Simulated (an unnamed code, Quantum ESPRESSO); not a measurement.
# honeycomb GeS, 1 layer: response to a perpendicular field, part 6 of 6

Wanted: polarisability and gap of honeycomb GeS, 1 layer against a perpendicular field.

Quantum ESPRESSO 7.5; plane-wave DFT, PBE, GBRV ultrasoft pseudopotentials; geometry and cross-check by the unnamed code with PAW datasets.

So far. Step 14 (Valence density): The density integrates to 20.000 electrons, as the 20 of the input ask. Step 19 (The same in the unnamed code: field 0.1 V/Å): At 0.1 V/Å the unnamed code's dipole is 0.0651 e Å against 0.0647 from pw.x.

### 22. Ground state, with conv_thr = 1e-10

How much does a setting matter? One run is repeated with a change.

Level of this step: plane-wave DFT, PBE, GBRV ultrasoft pseudopotentials (Quantum ESPRESSO 7.5).

The input, f1.w0.in:

```
&control
  prefix = 'f1.w0'
  outdir = './out'
  pseudo_dir = './pseudo'
  calculation = 'scf'
  tprnfor = .true.
  tefield = .true.
  dipfield = .true.
/
&system
  ibrav = 0
  nat = 2
  ntyp = 2
  ecutwfc = 40
  ecutrho = 200
  occupations = 'smearing'
  smearing = 'fd'
  degauss = 0.004
  edir = 3
  emaxpos = 0.97
  eopreg = 0.04
  eamp = 0.00194469
/
&electrons
  conv_thr = 1e-10
  mixing_beta = 0.4
  electron_maxstep = 120
  mixing_mode = 'plain'
/
ATOMIC_SPECIES
  S   32.0600  s_pbe_v1.4.uspp.F.UPF
  Ge  72.6300  ge_pbe_v1.4.uspp.F.UPF
CELL_PARAMETERS angstrom
  3.49056635012649 0.00000000000000 -0.00000000000000
  -1.74528317506324 3.02291913280466 -0.00000000000000
  -0.00000000000000 -0.00000000000000 18.36000000000000
ATOMIC_POSITIONS crystal
  S   0.666666666667 0.333333333333 0.463102256813
  Ge  0.333333333333 0.666666666667 0.536897743187
K_POINTS automatic
  12 12 1 0 0 0
```

Command:

```
> OMP_NUM_THREADS=1 mpirun -n 4 pw.x -nk 4 -in f1.w0.in > f1.w0.out
```

The program printed:

```text
[banner, memory and clock lines left out]
Program PWSCF v.7.5 starts
[citation notice left out]

[...]
bravais-lattice index     =            0
     lattice parameter (alat)  =       6.5962  a.u.
     unit-cell volume          =    1307.3495 (a.u.)^3
     number of atoms/cell      =            2
     number of atomic types    =            2
     number of electrons       =        20.00
     number of Kohn-Sham states=           14
     kinetic-energy cutoff     =      40.0000  Ry
     charge density cutoff     =     200.0000  Ry
     scf convergence threshold =      1.0E-10
     mixing beta               =       0.4000
     number of iterations used =            8  plain     mixing
     Exchange-correlation=  SLA  PW   PBX  PBC
                           (   1   4   3   4   0   0   0)

[...]
PseudoPot. # 1 for S  read from file:
     ./pseudo/s_pbe_v1.4.uspp.F.UPF
     Pseudo is Ultrasoft + core correction, Zval =  6.0
     Generated by new atomic code, or converted to UPF format
     Using radial grid of  907 points,  6 beta functions with:
                l(1) =   0
                l(2) =   0
                l(3) =   1
                l(4) =   1
                l(5) =   2
                l(6) =   2
     Q(r) pseudized with  8 coefficients,  rinner =    1.300   1.300   1.300
                                                       1.300   1.300

     PseudoPot. # 2 for Ge read from file:
     ./pseudo/ge_pbe_v1.4.uspp.F.UPF
     Pseudo is Ultrasoft + core correction, Zval = 14.0
     Generated by new atomic code, or converted to UPF format
     Using radial grid of  873 points,  6 beta functions with:
                l(1) =   0
                l(2) =   0
                l(3) =   1
                l(4) =   1
                l(5) =   2
                l(6) =   2
     Q(r) pseudized with  8 coefficients,  rinner =    1.400   1.400   1.400
                                                       1.400   1.400

     atomic species   valence    mass     pseudopotential
     S                 6.00    32.06000     S ( 1.00)
     Ge               14.00    72.63000     Ge( 1.00)

     No symmetry found

[...]
number of k points=    74  Fermi-Dirac smearing, width (Ry)=  0.0040
[...]
Dense  grid:    62455 G-vectors     FFT dimensions: (  30,  30, 160)

     Smooth grid:    44677 G-vectors     FFT dimensions: (  27,  27, 144)

     Initial potential from superposition of free atoms

     starting charge      19.9991, renormalised to      20.0000

     negative rho (up, down):  1.974E-04 0.000E+00

     Adding external electric field

     Computed dipole along edir(3) :
        Dipole                0.0006 Ry au,          0.0015 Debye
        Dipole field          0.0000 Ry au,

        E field amplitude [Ha a.u.]:  1.9447E-03
        Potential amp.        0.1292 Ry
        Total length         33.3076 bohr

     Starting wfcs are   13 randomized atomic wfcs +    1 random wfcs

     Self-consistent Calculation

     iteration #  1     ecut=    40.00 Ry     beta= 0.40
     Davidson diagonalization with overlap
     ethr =  1.00E-02,  avg # of iterations =  5.1

     Threshold (ethr) on eigenvalues was too large:
     Diagonalizing with lowered threshold

     Davidson diagonalization with overlap
     ethr =  5.38E-04,  avg # of iterations =  1.9

     negative rho (up, down):  9.305E-05 0.000E+00

     Adding external electric field

     Computed dipole along edir(3) :
        Dipole                0.3906 Ry au,          0.9927 Debye
        Dipole field          0.0038 Ry au,

        E field amplitude [Ha a.u.]:  1.9447E-03
        Potential amp.       -0.1205 Ry
        Total length         33.3076 bohr

     total energy              =    -237.74528004 Ry
     estimated scf accuracy    <       0.10602486 Ry

     iteration #  2     ecut=    40.00 Ry     beta= 0.40
[...]
negative rho (up, down):  7.328E-05 0.000E+00

[...]
Dipole                0.0782 Ry au,          0.1988 Debye
[...]
E field amplitude [Ha a.u.]:  1.9447E-03
[...]
total energy              =    -237.74821476 Ry
     estimated scf accuracy    <       0.23660687 Ry

     iteration #  3     ecut=    40.00 Ry     beta= 0.40
[...]
negative rho (up, down):  1.752E-05 0.000E+00

[...]
Dipole                0.1093 Ry au,          0.2779 Debye
[...]
E field amplitude [Ha a.u.]:  1.9447E-03
[...]
total energy              =    -237.77923864 Ry
     estimated scf accuracy    <       0.00666577 Ry

     iteration #  4     ecut=    40.00 Ry     beta= 0.40
[...]
negative rho (up, down):  3.247E-05 0.000E+00

[...]
Dipole                0.1238 Ry au,          0.3146 Debye
[...]
E field amplitude [Ha a.u.]:  1.9447E-03
[...]
total energy              =    -237.77990258 Ry
     estimated scf accuracy    <       0.00051442 Ry

     iteration #  5     ecut=    40.00 Ry     beta= 0.40
[...]
negative rho (up, down):  3.885E-05 0.000E+00

[...]
Dipole                0.1243 Ry au,          0.3158 Debye
[...]
E field amplitude [Ha a.u.]:  1.9447E-03
[...]
total energy              =    -237.77995825 Ry
     estimated scf accuracy    <       0.00004649 Ry

     iteration #  6     ecut=    40.00 Ry     beta= 0.40
[...]
negative rho (up, down):  3.849E-05 0.000E+00

[...]
Dipole                0.1223 Ry au,          0.3109 Debye
[...]
E field amplitude [Ha a.u.]:  1.9447E-03
[...]
total energy              =    -237.77996277 Ry
     estimated scf accuracy    <       0.00000437 Ry

[...]
iteration #  9     ecut=    40.00 Ry     beta= 0.40
[...]
negative rho (up, down):  4.257E-05 0.000E+00

[...]
Dipole                0.1222 Ry au,          0.3106 Debye
[...]
E field amplitude [Ha a.u.]:  1.9447E-03
[...]
total energy              =    -237.77996376 Ry
     estimated scf accuracy    <       0.00000001 Ry

     iteration # 10     ecut=    40.00 Ry     beta= 0.40
[...]
negative rho (up, down):  4.338E-05 0.000E+00

[...]
Dipole                0.1222 Ry au,          0.3106 Debye
[...]
E field amplitude [Ha a.u.]:  1.9447E-03
[...]
total energy              =    -237.77996375 Ry
     estimated scf accuracy    <          6.9E-10 Ry

     iteration # 11     ecut=    40.00 Ry     beta= 0.40
[...]
negative rho (up, down):  4.390E-05 0.000E+00

[...]
Dipole                0.1222 Ry au,          0.3107 Debye
[...]
E field amplitude [Ha a.u.]:  1.9447E-03
[...]
total energy              =    -237.77996375 Ry
     estimated scf accuracy    <          4.2E-10 Ry

     iteration # 12     ecut=    40.00 Ry     beta= 0.40
[...]
negative rho (up, down):  4.472E-05 0.000E+00

[...]
Dipole                0.1222 Ry au,          0.3106 Debye
[...]
E field amplitude [Ha a.u.]:  1.9447E-03
[...]
End of self-consistent calculation

          k = 0.0000 0.0000 0.0000 (  5649 PWs)   bands (ev):

   -26.9376 -26.9376 -26.8769 -26.8769 -26.8664 -16.9194  -9.5979  -3.8336
    -3.8336  -3.7128  -0.3844   1.7601   1.7601   2.2745

          k = 0.0000 0.0962 0.0000 (  5621 PWs)   bands (ev):

   -26.9381 -26.9361 -26.8779 -26.8771 -26.8654 -16.8376  -9.5640  -4.4340
    -3.9575  -3.6154  -0.0288   1.5153   1.8829   2.4111

[...]
the Fermi energy is    -2.1287 ev

!    total energy              =    -237.77996374 Ry
     estimated scf accuracy    <          1.7E-11 Ry
     smearing contrib. (-TS)   =      -0.00000000 Ry
     internal energy E=F+TS    =    -237.77996374 Ry

     The total energy is F=E-TS. E is the sum of the following terms:
     one-electron contribution =    -693.51675883 Ry
     hartree contribution      =     355.36364717 Ry
     xc contribution           =     -66.63390293 Ry
     ewald contribution        =     167.00738263 Ry
     electric field correction =      -0.00033178 Ry

     convergence has been achieved in  12 iterations

     negative rho (up, down):  4.472E-05 0.000E+00

     Forces acting on atoms (cartesian axes, Ry/au):

     atom    1 type  1   force =    -0.00000000    0.00000001   -0.00090817
     atom    2 type  2   force =     0.00000000   -0.00000001    0.00090817

     Total force =     0.001284     Total SCF correction =     0.000013

[...]
```

Beside the run it was changed from:

| quantity | this run | unchanged run | difference |
| --- | --- | --- | --- |
| dipole along the normal (e·Å) | 0.06467 | 0.06467 | 0 |
| free energy (eV) | -3235.161 | -3235.161 | 0 |
| SCF iterations | 12 | 8 |  |

The free energy moves by +0 meV an atom.

This run starts from superposed atoms, the unchanged one from a saved density, so their iteration counts don't compare.

The physical values in this table stay within 0.05 %.

### 23. Ground state, with no tefield

Another try, with an input changed as a hurried user might.

The input, f1.bad.in:

```
&control
  prefix = 'f1.bad'
  outdir = './out'
  pseudo_dir = './pseudo'
  calculation = 'scf'
  tprnfor = .true.
  dipfield = .true.
/
&system
  ibrav = 0
  nat = 2
  ntyp = 2
  ecutwfc = 40
  ecutrho = 200
  occupations = 'smearing'
  smearing = 'fd'
  degauss = 0.004
  edir = 3
  emaxpos = 0.97
  eopreg = 0.04
  eamp = 0.00194469
/
&electrons
  conv_thr = 1e-09
  mixing_beta = 0.4
  electron_maxstep = 50
  mixing_mode = 'plain'
/
ATOMIC_SPECIES
  S   32.0600  s_pbe_v1.4.uspp.F.UPF
  Ge  72.6300  ge_pbe_v1.4.uspp.F.UPF
CELL_PARAMETERS angstrom
  3.49056635012649 0.00000000000000 -0.00000000000000
  -1.74528317506324 3.02291913280466 -0.00000000000000
  -0.00000000000000 -0.00000000000000 18.36000000000000
ATOMIC_POSITIONS crystal
  S   0.666666666667 0.333333333333 0.463102256813
  Ge  0.333333333333 0.666666666667 0.536897743187
K_POINTS automatic
  12 12 1 0 0 0
```

Command:

```
> OMP_NUM_THREADS=1 mpirun -n 4 pw.x -nk 4 -in f1.bad.in > f1.bad.out
```

The program printed:

```text
[banner, memory and clock lines left out]
Program PWSCF v.7.5 starts
[citation notice left out]

[...]
Message from routine setup:
[...]
bravais-lattice index     =            0
     lattice parameter (alat)  =       6.5962  a.u.
     unit-cell volume          =    1307.3495 (a.u.)^3
     number of atoms/cell      =            2
     number of atomic types    =            2
     number of electrons       =        20.00
     number of Kohn-Sham states=           14
     kinetic-energy cutoff     =      40.0000  Ry
     charge density cutoff     =     200.0000  Ry
     scf convergence threshold =      1.0E-09
     mixing beta               =       0.4000
     number of iterations used =            8  plain     mixing
     Exchange-correlation=  SLA  PW   PBX  PBC
                           (   1   4   3   4   0   0   0)

[...]
PseudoPot. # 1 for S  read from file:
     ./pseudo/s_pbe_v1.4.uspp.F.UPF
     Pseudo is Ultrasoft + core correction, Zval =  6.0
     Generated by new atomic code, or converted to UPF format
     Using radial grid of  907 points,  6 beta functions with:
                l(1) =   0
                l(2) =   0
                l(3) =   1
                l(4) =   1
                l(5) =   2
                l(6) =   2
     Q(r) pseudized with  8 coefficients,  rinner =    1.300   1.300   1.300
                                                       1.300   1.300

     PseudoPot. # 2 for Ge read from file:
     ./pseudo/ge_pbe_v1.4.uspp.F.UPF
     Pseudo is Ultrasoft + core correction, Zval = 14.0
     Generated by new atomic code, or converted to UPF format
     Using radial grid of  873 points,  6 beta functions with:
                l(1) =   0
                l(2) =   0
                l(3) =   1
                l(4) =   1
                l(5) =   2
                l(6) =   2
     Q(r) pseudized with  8 coefficients,  rinner =    1.400   1.400   1.400
                                                       1.400   1.400

     atomic species   valence    mass     pseudopotential
     S                 6.00    32.06000     S ( 1.00)
     Ge               14.00    72.63000     Ge( 1.00)

      6 Sym. Ops. (no inversion) found

[...]
number of k points=    19  Fermi-Dirac smearing, width (Ry)=  0.0040
[...]
Dense  grid:    62455 G-vectors     FFT dimensions: (  30,  30, 160)

     Smooth grid:    44677 G-vectors     FFT dimensions: (  27,  27, 144)

     Initial potential from superposition of free atoms

     starting charge      19.9991, renormalised to      20.0000

     negative rho (up, down):  1.974E-04 0.000E+00
     Starting wfcs are   13 randomized atomic wfcs +    1 random wfcs

     Self-consistent Calculation

     iteration #  1     ecut=    40.00 Ry     beta= 0.40
     Davidson diagonalization with overlap
     ethr =  1.00E-02,  avg # of iterations =  5.1

     Threshold (ethr) on eigenvalues was too large:
     Diagonalizing with lowered threshold

     Davidson diagonalization with overlap
     ethr =  4.30E-04,  avg # of iterations =  2.0

     negative rho (up, down):  9.454E-05 0.000E+00

     total energy              =    -237.75869187 Ry
     estimated scf accuracy    <       0.08465325 Ry

     iteration #  2     ecut=    40.00 Ry     beta= 0.40
[...]
negative rho (up, down):  6.712E-05 0.000E+00

[...]
total energy              =    -237.76683468 Ry
     estimated scf accuracy    <       0.10348692 Ry

     iteration #  3     ecut=    40.00 Ry     beta= 0.40
[...]
negative rho (up, down):  1.995E-05 0.000E+00

[...]
total energy              =    -237.77918695 Ry
     estimated scf accuracy    <       0.00505114 Ry

     iteration #  4     ecut=    40.00 Ry     beta= 0.40
[...]
negative rho (up, down):  4.040E-05 0.000E+00

[...]
total energy              =    -237.77959633 Ry
     estimated scf accuracy    <       0.00047541 Ry

     iteration #  5     ecut=    40.00 Ry     beta= 0.40
[...]
negative rho (up, down):  3.954E-05 0.000E+00

[...]
total energy              =    -237.77964305 Ry
     estimated scf accuracy    <       0.00002469 Ry

     iteration #  6     ecut=    40.00 Ry     beta= 0.40
[...]
negative rho (up, down):  3.862E-05 0.000E+00

[...]
total energy              =    -237.77964695 Ry
     estimated scf accuracy    <       0.00000366 Ry

     iteration #  7     ecut=    40.00 Ry     beta= 0.40
[...]
negative rho (up, down):  3.993E-05 0.000E+00

[...]
total energy              =    -237.77964778 Ry
     estimated scf accuracy    <       0.00000040 Ry

     iteration #  8     ecut=    40.00 Ry     beta= 0.40
[...]
negative rho (up, down):  4.138E-05 0.000E+00

[...]
total energy              =    -237.77964786 Ry
     estimated scf accuracy    <       0.00000004 Ry

     iteration #  9     ecut=    40.00 Ry     beta= 0.40
[...]
negative rho (up, down):  4.254E-05 0.000E+00

[...]
total energy              =    -237.77964785 Ry
     estimated scf accuracy    <          9.8E-09 Ry

     iteration # 10     ecut=    40.00 Ry     beta= 0.40
[...]
negative rho (up, down):  4.469E-05 0.000E+00

[...]
End of self-consistent calculation

          k = 0.0000 0.0000 0.0000 (  5649 PWs)   bands (ev):

   -26.9524 -26.9524 -26.8916 -26.8916 -26.8810 -16.9321  -9.6119  -3.8461
    -3.8461  -3.7270  -0.4043   1.7459   1.7459   2.1525

          k = 0.0000 0.0962 0.0000 (  5621 PWs)   bands (ev):

   -26.9529 -26.9509 -26.8926 -26.8918 -26.8801 -16.8503  -9.5780  -4.4458
    -3.9701  -3.6306  -0.0495   1.5025   1.8687   2.2906

[...]
the Fermi energy is    -2.1421 ev

!    total energy              =    -237.77964784 Ry
     estimated scf accuracy    <          9.3E-10 Ry
     smearing contrib. (-TS)   =      -0.00000000 Ry
     internal energy E=F+TS    =    -237.77964784 Ry

     The total energy is F=E-TS. E is the sum of the following terms:
     one-electron contribution =    -693.52244298 Ry
     hartree contribution      =     355.36881852 Ry
     xc contribution           =     -66.63340600 Ry
     ewald contribution        =     167.00738263 Ry

     convergence has been achieved in  10 iterations

     negative rho (up, down):  4.469E-05 0.000E+00

     Forces acting on atoms (cartesian axes, Ry/au):

     atom    1 type  1   force =     0.00000000    0.00000000   -0.00055372
     atom    2 type  2   force =     0.00000000    0.00000000    0.00055372

     Total force =     0.000783     Total SCF correction =     0.000068

[...]
```

Residual by cycle:

cycle, log10 residual and a bar from the least value:
```
        1       -1.1 ##############################
        2       -1.0 ##############################
        3       -2.3 #########################
        4       -3.3 #####################
        5       -4.6 ################
        6       -5.4 #############
        7       -6.4 ##########
        8       -7.4 ######
        9       -8.0 ####
       10       -9.0
```

The SCF loop closed, but a setting was changed on purpose, so the numbers serve as a test and not as the result.

The fault put into the input: tefield left out, which switches off the field and the dipole correction alike (control.tefield left out).

Beside the run it was changed from:

| quantity | this run | unchanged run | difference |
| --- | --- | --- | --- |
| free energy (eV) | -3235.157 | -3235.161 | 0.0043 |
| SCF iterations | 10 | 8 |  |

The free energy moves by +2.1 meV an atom.

This run starts from superposed atoms, the unchanged one from a saved density, so their iteration counts don't compare.

### 24. The arithmetic

α = Δp/E = (0.06467 − (0.04274)) e Å / 0.1 V/Å = 0.2192 e Å²/V; times e/(4πε₀) = 14.40 V Å this is 3.157 Å³. With A = 10.552 Å², 4πα/A = 3.760 Å.

### 25. What came out

```yaml
polarisability_along_the_normal_a_cell: 3.16 Å³
sheet_polarisability_4pi_alpha_a: 3.76 Å
dipole_without_a_field: 0.0427 e·Å
kohn_sham_ionisation_potential_upper_face: 5.81 eV
gap_along_the_path_at_0_v_a: 2.49 eV
gap_along_the_path_at_0p2_v_a: 2.49 eV
gap_along_the_path_at_minus_0p2_v_a: 2.49 eV
```

The sheet answers a field with a polarisability of 3.16 Å³ a cell, or 4πα/A = 3.76 Å (PBE, GBRV ultrasoft). In pw.x the dipole follows the field linearly over the range tried. A perfect conductor 3.76 Å thick would screen alike; the outer atoms lie 1.35 Å apart. At 0.1 V/Å the sheet takes 0.376 eV off the potential drop. At 0.2 V/Å the gap along the path is unchanged within 0.01 eV. Quantum ESPRESSO and the unnamed code give 3.157 and 3.165 Å³ for the polarisability (pw.x from 0 and 0.1 V/Å, the unnamed code from ±0.1 V/Å), which agree. The ions stay at their zero-field places, so this is the electrons' response alone. Semilocal gaps are too small, and in strong fields empty levels can belong to the vacuum. Spin-orbit coupling is left out; depending on the atoms that carry the levels of interest, it can split and shift them by some tens of meV.

[Logs are printed without paths, hosts, clocks, repeated set-up lines and the standing remarks that a program may print on its own settings, such as how far it seeks lower states.]

[Hosts, paths, dates, database ids (printed as entryN), source tags and the programs' standing remarks are cut or masked in the printed files.]

[Maps of the electrostatic potential energy from the unnamed code leave out the sawtooth potential of an applied field or a dipole correction, so their vacuum need not be flat; planar profiles and work functions include it.]
